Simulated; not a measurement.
# 1T-VBrI bilayer (AA) in a perpendicular field

Aim: how the 1T-VBrI bilayer (AA) screens a field along its normal, and what the field does to its bands. A positive field points along +c.

Main program and level: unnamed code; plane-wave DFT, r2SCAN-D4, built-in PAW.

## Step 1: The structure

The cell holds 6 atoms: 2 I, 2 V and 2 Br. Its edges and angles: a = 3.908 Å, b = 3.908 Å, c = 50.246 Å, α = 90.0°, β = 90.0°, γ = 120.0°. Regions: layer 1: 1T-VBrI, 3 atoms (1 I, 1 V and 1 Br); layer 2: 1T-VBrI, 3 atoms (1 I, 1 V and 1 Br). Vacuum lies along c.

## Step 2: Relaxing the slab

The starting cell is a guess, so the in-plane lattice and the atoms are relaxed first, with the slab cut off from its images along the normal.

input.yaml reads:

```yaml
crystal:
  lattice:
    - [3.9076655, 0.0, 0.0]
    - [-1.95383275, 3.3841375925, 0.0]
    - [0.0, 0.0, 50.2457621734]
  atoms:
    - { symbol: I, position: [0.6666666667, 0.3333333333, 0.404014172] }
    - { symbol: V, position: [0.0, 0.0, 0.4391102492], spin: 1.0 }
    - { symbol: Br, position: [0.3333333333, 0.6666666667, 0.4676589641] }
    - { symbol: I, position: [0.6666666667, 0.3333333333, 0.5323410359] }
    - { symbol: V, position: [0.0, 0.0, 0.5674371131], spin: -1.0 }
    - { symbol: Br, position: [0.3333333333, 0.6666666667, 0.595985828] }
  periodic: [true, true, false]
magnetization:
  spin_polarized: true
kpoints:
  mp_grid: { grid: [12, 12, 1] }
hamiltonian:
  xc: r2scan
  dispersion: d4
scf:
  occupations: { method: fermi_dirac, width: 0.05 }
  convergence: { dr2_threshold: 1.0e-09 }
relax:
  f_tol: 0.004
  max_steps: 90
  cell: {}
output:
  write_potential: true
  write_density: true
  volumetric_format: npy
```

Started as:

```bash
> dft run input.yaml --threads 4 --pin off --max-ram 12288MiB --backend cpu --events-out ev --progress --plain --runs-dir out
```

Numbers of over 12 decimals in the logs are rounded to 6 here.

The program printed:

```text
Warning: relax.cell: scf.convergence.dr2_threshold = 1e-9 eV is looser than the 1.55458146687e-10 eV advised for a relaxation that steers and ends on the stress (1e-10 eV for each atom of the cell: 6, times the square of relax.cell.stress_2d_tol = 0.05 N/m over 19.6 Å (the atoms' height at the walk's start and 5 Å past either face), 2.545e-2 GPa, over a crystal's default 0.05). What an SCF threshold leaves in a stress goes as its square root, and in the free energy as the threshold itself, and one threshold admits the most on a small cell: [figures from the program's tests cut] Set scf.convergence.dr2_threshold to 1.55458146687e-10 eV or tighter. [rest of the remark cut]
Engine: dft, aarch64-unknown-linux-gnu
Pseudopotentials: kind: paw
Pseudopotential: I, paw, valence charge 17, recommended cutoff 500 eV (meta_gga), I.paw
Pseudopotential: V, paw, valence charge 13, recommended cutoff 500 eV (meta_gga), V.paw
Pseudopotential: Br, paw, valence charge 7, recommended cutoff 500 eV (meta_gga), Br.paw
Functional definition: r2SCAN
  parameter k0 = 0.174
  parameter k1 = 0.065
  parameter a1 = 4.9479
  exchange = r2scan_x(k0 = k0, k1 = k1, a1 = a1)
  correlation = r2scan_c
Crystal: 6 atoms, lattice volume = 664.454 Å³
Basis set: ecut = 500 eV, 16809 PW (Γ), exchange–correlation on 120×120×1500 points (64 copies of the dense FFT grid, shifted against one another)
Bands: 46, of which v1, the nominal top of the filled ones, is band 37 counted from 1 (36 counted from 0)
Symmetry: 6 space group operations
Space group: P3m1 (ITA 156), of the structure as read, at distance tolerance 8.7e-5 Å
Magnetic group: BNS 156.49 (UNI 1279), of the structure as read, at distance tolerance 8.7e-5 Å
k-points: 19 of 144 (time reversal used)
Non-local potential: I, projectors of the file, l = 0: 2, l = 1: 2, l = 2: 2, l = 3: 2
Non-local potential: V, projectors of the file, l = 0: 3, l = 1: 2, l = 2: 3, l = 3: 1
Non-local potential: Br, projectors of the file, l = 0: 2, l = 1: 2, l = 2: 2
PAW form: soft (Blöchl's): semilocal exchange-correlation on the pseudo side does not see the compensation charge
PAW frozen core: I, regenerated for the run's functional (the file was generated under x = pbe(κ = 0.804, μ = 0.219515), c = pbe(β = 0.066725))
PAW frozen core: V, regenerated for the run's functional (the file was generated under x = pbe(κ = 0.804, μ = 0.219515), c = pbe(β = 0.066725))
PAW frozen core: Br, regenerated for the run's functional (the file was generated under x = pbe(κ = 0.804, μ = 0.219515), c = pbe(β = 0.066725))
PAW one-centre angular grid: I, 590 points (default); XC on 160 Gauss nodes
PAW one-centre angular grid: V, 590 points (default); XC on 160 Gauss nodes
PAW one-centre angular grid: Br, 302 points (default); XC on 160 Gauss nodes
Initial density: superposition of atomic densities (neutral atoms: chi_scale 0, normalization atom)
Starting moments: Σ|m| = 2 μB on 2 of 6 sites
Starting magnetic order: compensated ferrimagnet; no operation exchanges its spin sublattices
Initial wavefunctions: pseudopotential atomic-orbital guess
Functional: x = r2scan, c = r2scan; τ floored in thin density (d = 2e-4 eV/Å³)
iter 1 solved again at ethr=1.41e-3 eV; its pass at ethr=3.10e-3 eV (dr2=1.04e0 eV) is discarded
SCF iter   1: F=—  HF=-26477.793470 eV  |F-HF|=—  |Δ(HF+E_count)|=         —  Δρ=1.16e-2 (↑1.16e-2 ↓1.15e-2)  dr2=1.05e0  dr2_τ=3.22e-2  dr2_m=5.14e-1  M=0.009 μB ∫|m|=3.194 μB  β_m=0.30  ethr=1.41e-3  ⟨swp⟩=3.7  Hψ=14505  notcnv=0
Mixer restart at iter 1: flushing history
preconditioner: auto → LDOS  [metal: Δε(μ)=0.006 eV  Ē_g=6.743 eV  σ=0.050 eV  W_gap=0.03  n_scr=60 (ndim 8)  ℏωp=8.4 eV  f_vac=0.731  D(μ)=15.17/eV (n_scr^D=110)]
spin=Collinear: LDOS preconditioning applied to the charge; magnetization (m = ρ↑ − ρ↓) channel mixes plain (no charge-response kernel on spin).
SCF iter   2: F=—  HF=-26478.382698 eV  |F-HF|=—  |Δ(HF+E_count)|=   5.89e-1  Δρ=1.31e-2 (↑1.31e-2 ↓1.31e-2)  dr2=4.14e-1  dr2_τ=2.63e-2  dr2_m=8.55e-1  M=-0.008 μB ∫|m|=3.852 μB  β_m=0.30  ethr=1.41e-3  ⟨swp⟩=4.1  Hψ=3600  notcnv=0  κ⁻¹=1.0e0(r=1)
SCF iter   3: F=—  HF=-26479.027000 eV  |F-HF|=—  |Δ(HF+E_count)|=   6.44e-1  Δρ=1.46e-2 (↑1.46e-2 ↓1.46e-2)  dr2=2.15e-1  dr2_τ=3.11e-2  dr2_m=1.17e0  M=-0.005 μB ∫|m|=4.597 μB  β_m=0.30  ethr=5.59e-4  ⟨swp⟩=3.7  Hψ=3374  notcnv=0  κ⁻¹=9.0e-2(r=2)
SCF iter   4: F=—  HF=-26483.838483 eV  |F-HF|=—  |Δ(HF+E_count)|=         —  Δρ=2.57e-2 (↑2.56e-2 ↓2.57e-2)  dr2=3.08e-1  dr2_τ=1.14e-1  dr2_m=3.83e0  M=0.000 μB ∫|m|=6.024 μB  β_m=1.00  ethr=2.91e-4  ⟨swp⟩=2.2  Hψ=2244  notcnv=0  κ⁻¹=9.0e-2(r=2)
SCF iter   5: F=—  HF=-26483.129477 eV  |F-HF|=—  |Δ(HF+E_count)|=   7.09e-1  Δρ=2.85e-2 (↑2.85e-2 ↓1.80e-2)  dr2=1.71e1  dr2_τ=1.31e-1  dr2_m=3.14e0  M=0.881 μB ∫|m|=6.170 μB  β_m=0.30  ethr=6.76e-5  ⟨swp⟩=8.3  Hψ=8012  notcnv=0  defer=82  κ⁻¹=9.0e-2(r=2)
SCF iter   6: F=—  HF=-26479.745907 eV  |F-HF|=—  |Δ(HF+E_count)|=         —  Δρ=5.16e-2 (↑5.16e-2 ↓3.64e-2)  dr2=2.59e1  dr2_τ=3.78e-1  dr2_m=1.13e1  M=6.000 μB ∫|m|=6.015 μB  β_m=0.30  ethr=6.76e-5  ⟨swp⟩=6.3  Hψ=5998  notcnv=0  defer=65
Mixer restart at iter 6: flushing history
SCF iter   7: F=—  HF=-26480.529257 eV  |F-HF|=—  |Δ(HF+E_count)|=   7.83e-1  Δρ=3.59e-2 (↑3.59e-2 ↓2.65e-2)  dr2=7.86e0  dr2_τ=7.81e-2  dr2_m=5.69e0  M=6.000 μB ∫|m|=6.034 μB  β_m=0.67  ethr=6.76e-5  ⟨swp⟩=5.5  Hψ=4979  notcnv=0  defer=51  κ⁻¹=1.0e0(r=1)
SCF iter   8: F=—  HF=-26482.334305 eV  |F-HF|=—  |Δ(HF+E_count)|=    1.81e0  Δρ=8.37e-3 (↑8.37e-3 ↓4.88e-3)  dr2=3.75e-1  dr2_τ=8.80e-3  dr2_m=1.89e-1  M=6.000 μB ∫|m|=6.163 μB  β_m=1.00  ethr=6.76e-5  ⟨swp⟩=6.4  Hψ=5595  notcnv=0  defer=39  κ⁻¹=3.6e-2(r=2)
SCF iter   9: F=—  HF=-26482.469276 eV  |F-HF|=—  |Δ(HF+E_count)|=   1.35e-1  Δρ=2.36e-3 (↑2.13e-3 ↓2.36e-3)  dr2=7.58e-2  dr2_τ=1.35e-3  dr2_m=3.68e-3  M=6.000 μB ∫|m|=6.280 μB  β_m=1.00  ethr=6.76e-5  ⟨swp⟩=5.1  Hψ=4706  notcnv=0  defer=51  κ⁻¹=6.6e-3(r=3)
SCF iter  10: F=—  HF=-26482.583249 eV  |F-HF|=—  |Δ(HF+E_count)|=   1.14e-1  Δρ=1.31e-3 (↑1.22e-3 ↓1.31e-3)  dr2=2.80e-2  dr2_τ=4.66e-4  dr2_m=7.88e-4  M=6.000 μB ∫|m|=6.305 μB  β_m=1.00  ethr=6.76e-5  ⟨swp⟩=3.4  Hψ=3854  notcnv=0  defer=54  κ⁻¹=7.2e-4(r=4)
SCF iter  11: F=—  HF=-26482.628585 eV  |F-HF|=—  |Δ(HF+E_count)|=   4.53e-2  Δρ=5.79e-4 (↑5.51e-4 ↓5.79e-4)  dr2=1.37e-2  dr2_τ=8.74e-5  dr2_m=2.27e-4  M=6.000 μB ∫|m|=6.303 μB  β_m=1.00  ethr=3.78e-5  ⟨swp⟩=3.0  Hψ=3707  notcnv=0  defer=55  κ⁻¹=2.0e-4(r=5)
[...]
SCF iter   5: F=—  HF=-26482.698837 eV  |F-HF|=—  |Δ(HF+E_count)|=   1.86e-4  Δρ=5.38e-6 (↑5.38e-6 ↓5.37e-6)  dr2=5.11e-8  dr2_τ=1.02e-7  dr2_m=3.88e-11  M=6.000 μB ∫|m|=6.332 μB  β_m=1.00  ethr=1.24e-10  ⟨swp⟩=4.0  Hψ=4388  notcnv=0  κ⁻¹=4.2e-3(r=4)
SCF iter   6: F=—  HF=-26482.698953 eV  |F-HF|=—  |Δ(HF+E_count)|=   1.15e-4  Δρ=2.35e-6 (↑2.35e-6 ↓2.34e-6)  dr2=1.80e-8  dr2_τ=1.28e-8  dr2_m=3.08e-11  M=6.000 μB ∫|m|=6.332 μB  β_m=1.00  ethr=6.91e-11  ⟨swp⟩=4.0  Hψ=4507  notcnv=0  κ⁻¹=8.0e-4(r=5)
SCF iter   7: F=—  HF=-26482.698994 eV  |F-HF|=—  |Δ(HF+E_count)|=   4.08e-5  Δρ=8.59e-7 (↑8.59e-7 ↓8.58e-7)  dr2=5.85e-9  dr2_τ=1.44e-9  dr2_m=7.41e-12  M=6.000 μB ∫|m|=6.332 μB  β_m=1.00  ethr=2.43e-11  ⟨swp⟩=4.1  Hψ=4675  notcnv=0  κ⁻¹=9.7e-5(r=6)
SCF iter   8: F=—  HF=-26482.699003 eV  |F-HF|=—  |Δ(HF+E_count)|=   9.22e-6  Δρ=2.08e-7 (↑2.08e-7 ↓2.00e-7)  dr2=1.01e-9  dr2_τ=3.34e-11  dr2_m=2.02e-12  M=6.000 μB ∫|m|=6.332 μB  β_m=1.00  ethr=7.91e-12  ⟨swp⟩=3.9  Hψ=4249  notcnv=0  defer=3  κ⁻¹=2.2e-5(r=7)
SCF iter   9: F=—  HF=-26482.699003 eV  |F-HF|=—  |Δ(HF+E_count)|=   5.93e-8  Δρ=9.86e-8 (↑9.86e-8 ↓9.70e-8)  dr2=1.58e-10  dr2_τ=8.19e-12  dr2_m=5.57e-13  M=6.000 μB ∫|m|=6.332 μB  β_m=1.00  ethr=1.36e-12  ⟨swp⟩=3.0  Hψ=3114  notcnv=0  defer=3  κ⁻¹=5.0e-6(r=8)
iter 10 met the thresholds in force, and the SCF goes on: an eigenvalue changes by 2.79 meV, over its tolerance of 1.03 meV (output.eigenvalues, Limitations)
SCF iter  10: F=-26482.699003 eV  HF=-26482.699003 eV  |F-HF|=4.21e-9  |Δ(HF+E_count)|=   2.27e-8  Δρ=5.21e-8 (↑5.21e-8 ↓4.62e-8)  dr2=4.65e-11  dr2_τ=1.10e-12  dr2_m=2.37e-13  M=6.000 μB ∫|m|=6.332 μB  β_m=1.00  ethr=1.00e-12  ⟨swp⟩=14.2  Hψ=12066  notcnv=0  κ⁻¹=6.8e-6(r=8)
iter 11 met the thresholds in force, and the SCF goes on: an eigenvalue changes by 2.70 meV, over its tolerance of 1.01 meV (output.eigenvalues, Limitations)
SCF iter  11: F=-26482.699003 eV  HF=-26482.699003 eV  |F-HF|=8.74e-9  |Δ(HF+E_count)|=   4.41e-9  Δρ=3.44e-8 (↑3.35e-8 ↓3.44e-8)  dr2=1.05e-11  dr2_τ=1.55e-12  dr2_m=7.94e-14  M=6.000 μB ∫|m|=6.332 μB  β_m=1.00  ethr=1.00e-12  ⟨swp⟩=6.6  Hψ=8610  notcnv=0
Mixer restart at iter 11: flushing history
SCF iter  12: F=-26482.699003 eV  HF=-26482.699003 eV  |F-HF|=2.95e-10  |Δ(HF+E_count)|=   8.45e-9  Δρ=1.74e-8 (↑1.74e-8 ↓8.57e-9)  dr2=1.18e-11  dr2_τ=5.75e-14  dr2_m=1.62e-13  M=6.000 μB ∫|m|=6.332 μB  ethr=1.00e-12  ⟨swp⟩=8.3  Hψ=9443  notcnv=0
the starting moments were not kept: 1 of 2 ended reversed and 1 kept their direction, counting a site from 0.1 μB. The largest reversed, site 4 (counted from 0, in the order of the report's site_moments_mub), started with -1.0 μB and closes at +2.6e0 μB in its sphere. The starting moments cancel, and the net magnetisation is 6.0e0 μB in size, over 0.1 of its absolute magnetisation of 6.3e0 μB.
SCF 6 converged in 12 iterations: F = -26482.699003 eV  dr2 = 1.18e-11
relax step   6: F+E_penalty+E_count = -26482.69900294 eV  Δ(F+E_penalty+E_count) = -1.243e-3 eV  max|allowed force component| = 3.791e-3 eV/Å  Δτ_max = 0.0000 Å  P = +0.043 N/m  Ω = 682.370 Å³  fix = [c, alpha, beta]  reactions: c +0.000 N/m  stress off target by 4.27e-2 N/m on what of the cell is left free  SCF on the basis re-selected at this cell (its energy is not comparable with the rows above)  (12 SCF iters)
basis re-selected at this cell: Δ(F+E_penalty+E_count) = -1.243e-3 eV, ΔP = +0.006 N/m vs the last step (what re-selecting the basis moved, of the pressure what is left beyond the Pulay correction that the steps carried, after the strain that the cell walked since its last selection, with what the two solves' SCF thresholds leave and, on support functions, any second-order correction that the steps lacked; it is no m [...]
WARN: The output density's exchange-correlation potential varies sharply where the density is thin. Do not read a vacuum level from v_tot or v_xc, or from such a field of the output density. On a cell that repeats whose density bears no net charge and no dipole along the vacuum's axis use v_es (v_loc + v_h of the components); under efield.dipole_correction with no amplitude use v_es + v_field, which holds any externa [...]
SCF converged after 12 iterations
Stability not checked: this state was not tested for a lower state beside it, because the mixer in use, unlike msr1, does not test its closes by its own steps (another_mixer; see scf.mixing.algorithm and scf.lower_state_search)
an eigenvalue changed by more than its tolerance at an iteration that met the thresholds in force, so the SCF went on 2 times, its first undamped step at iteration 11: the last check found none over its tolerance
Magnetization: 6.0000 μB (40.0000 up, 34.0000 down)
Absolute magnetization: 6.3310 μB (∫|ρ↑−ρ↓|, with the PAW one-centre terms)
Spin contamination: 0.0356 ħ² per cell (⟨S²⟩ above its minimum at these occupations)
Per-site moments (μB) at R_I (Å): [(-0.027431, 1.164680), (2.612593, 1.105664), (-0.00935104, 1.105664), (-0.027448, 1.164142), (2.614453, 1.106802), (-0.00970585, 1.106802)]
Free energy (F): -26482.699003 eV
Harris-Foulkes:  -26482.699003 eV  (|F-HF|=2.95e-10)
Internal energy: -26482.699003 eV  (E = F + TS)
E sigma→0 (E₀):  -26482.699003 eV
Fermi energy:    -4.128430 eV
--- Per-component energies (eV) ---
  E_band       = -2229.093916
  E_kinetic    = 1314.121754
  E_local      = -319446.668659  (includes V_loc(G=0)·N_el)
  E_nonlocal   = -114.741971
  E_hartree    = 159070.574475
  E_xc         = -993.220522
  E_vxc        = -871.443658  (∫ρ·V_xc dr)
  E_paw        = -16473.322173  (= ΣΔE_a)
  E_vpaw       = -1303.877244  (= ΣTr[D̂ρ^β])
  E_aug_tail   = 0.000314  (compensation charges beyond the density's cutoff)
  E_vtau       = 52.365812  (kinetic-family band-sum trace: ∫τ·v_τ [+ j·A + Jᵃ·Aᵃ] dr)
  E_ewald      = 150161.768909
  E_disp       = -0.509286  (pairwise vdW)
  E_core_change = -0.701843  (= ΣΔE_core)
  E_smearing   = -0.000000  (= −TS)
  E_closure    = -0.000000  (closes the sum)
  Σ components = -26482.699003   (vs F -26482.699003, Δ=0.00e0)
--- Forces (eV/Å), atoms counted from 1 ---
  atom   1  I     -0.00000000     0.00000000     0.00217431
  atom   2  V     -0.00000000    -0.00000000    -0.00379120
  atom   3  Br     0.00000000     0.00000000     0.00173288
  atom   4  I      0.00000000     0.00000000     0.00199383
  atom   5  V      0.00000000    -0.00000000    -0.00334655
  atom   6  Br     0.00000000    -0.00000000     0.00123787
  max |Σ_I F_I| component: 1.14e-6 eV/Å
--- 2D stress c σ (N/m, compression-positive) ---
        0.042747       0.000000      -0.000000
        0.000000       0.042747      -0.000000
       -0.000000      -0.000000       0.000000
  P = ½ c Tr σ = 0.0427 N/m
--- Band table (eV; the first three rows and the last of 38) ---
  k-point 0 ↑: bands = [... 33 lower, -6.6532, -5.9167, -5.9167, -5.6715, -5.5867, -5.5867, -5.3456, -2.8385, ... 5 higher]
  k-point 1 ↑: bands = [... 33 lower, -6.7741, -5.8928, -5.8392, -5.5916, -5.5596, -5.5096, -5.2593, -2.9991, ... 5 higher]
  k-point 2 ↑: bands = [... 33 lower, -7.0310, -5.9282, -5.7043, -5.6025, -5.4648, -5.3750, -5.1332, -3.1860, ... 5 higher]
  k-point 18 ↓: bands = [... 33 lower, -7.7934, -1.9582, -1.9049, -1.8109, -1.6542, -1.5499, -1.5364, -1.4836, ... 5 higher]
--- Relaxed structure (5 steps of the walk, 5 accepted, 1 SCFs on fresh bases) ---
  F+E_penalty+E_count = -26482.69900294 eV   max|allowed force component| = 3.791e-3 eV/Å   (the final SCF, on the basis selected at the relaxed cell)
  cell:  # Å, volume = 682.3700 Å³
    - [3.959998, 0.0, 0]
    - [-1.979999, 3.429459, 0]
    - [0, 0, 50.2457621734]
  atoms:
    - { symbol: I, position: [0.666667, 0.333333, 0.404986] }
    - { symbol: V, position: [0, 0, 0.437958] }
    - { symbol: Br, position: [0.333333, 0.666667, 0.465802] }
    - { symbol: I, position: [0.666667, 0.333333, 0.534665] }
    - { symbol: V, position: [0, 0, 0.567593] }
    - { symbol: Br, position: [0.333333, 0.666667, 0.595543] }
```

Run time: 13 min. Hardware: 4 threads of Arm Neoverse V1, shared host; peak memory 3.3 GiB.

Relaxation path:

```tsv
step	energy less that of the first step (eV)	largest force component (eV/Å)	volume (Å³)
1	0.0000	0.5154	664.45
2	-0.0300	0.3678	681.63
3	-0.0607	0.0893	677.69
4	-0.0626	0.0423	679.95
5	-0.0631	0.0038	682.37
6*	-0.0643	0.0038	682.37
```

Relaxation steps marked * repeat the geometry before them on a plane-wave basis chosen anew for their cell, so energy and pressure can jump there.

Forces are held to the 6 operations that the run works with; a distortion that breaks them can't arise in this run.

```tsv
cell as run	before	after	change
a (Å)	3.908	3.960	+1.3 %
b (Å)	3.908	3.960	+1.3 %
```

The atoms that moved most (Å, along periodic axes as changes of fractional coordinates times the final cell, across vacuum about the mean position):

```tsv
atom	dx	dy	dz	length
I4	0.000	0.000	0.117	0.117
Br3	0.000	0.000	-0.093	0.093
V2	0.000	0.000	-0.058	0.058
I1	0.000	0.000	0.049	0.049
Br6	0.000	0.000	-0.022	0.022
V5	0.000	0.000	0.008	0.008
```

Final coordinates:

```cif
data_structure
_symmetry_space_group_name_H-M 'P 1'
_symmetry_Int_Tables_number 1
_cell_length_a 3.9600
_cell_length_b 3.9600
_cell_length_c 50.2458
_cell_angle_alpha 90.000
_cell_angle_beta 90.000
_cell_angle_gamma 120.000
_cell_volume 682.37
loop_
_atom_site_label
_atom_site_type_symbol
_atom_site_fract_x
_atom_site_fract_y
_atom_site_fract_z
_atom_site_occupancy
I1 I 0.66667 0.33333 0.40499 1
V2 V 0.00000 0.00000 0.43796 1
Br3 Br 0.33333 0.66667 0.46580 1
I4 I 0.66667 0.33333 0.53467 1
V5 V 0.00000 0.00000 0.56759 1
Br6 Br 0.33333 0.66667 0.59554 1
```

Numbers from this step:

```
total moment      : 6.000 μB
site moments      : -0.02743, 2.613, -0.009351, -0.02745, 2.614, -0.009706 μB
gap on the k-mesh : 1.891 eV
```

Site moment by atom:

```tsv
atom	site moment (μB)
I1	-0.03
V2	2.61
Br3	-0.01
I4	-0.03
V5	2.61
Br6	-0.01
```

The lattice constant a goes from 3.908 to 3.960 Å.

[end of part 1 of 3]

[Logs are printed without paths, hosts, clocks, repeated set-up lines and the standing remarks that a program may print on its own settings, such as how far it seeks lower states.]

[Hosts, paths, dates, database ids (printed as entryN), source tags and the programs' standing remarks are cut or masked in the printed files.]

[Maps of the electrostatic potential energy from the program leave out the sawtooth potential of an applied field or a dipole correction, so their vacuum need not be flat; planar profiles and work functions include it.]
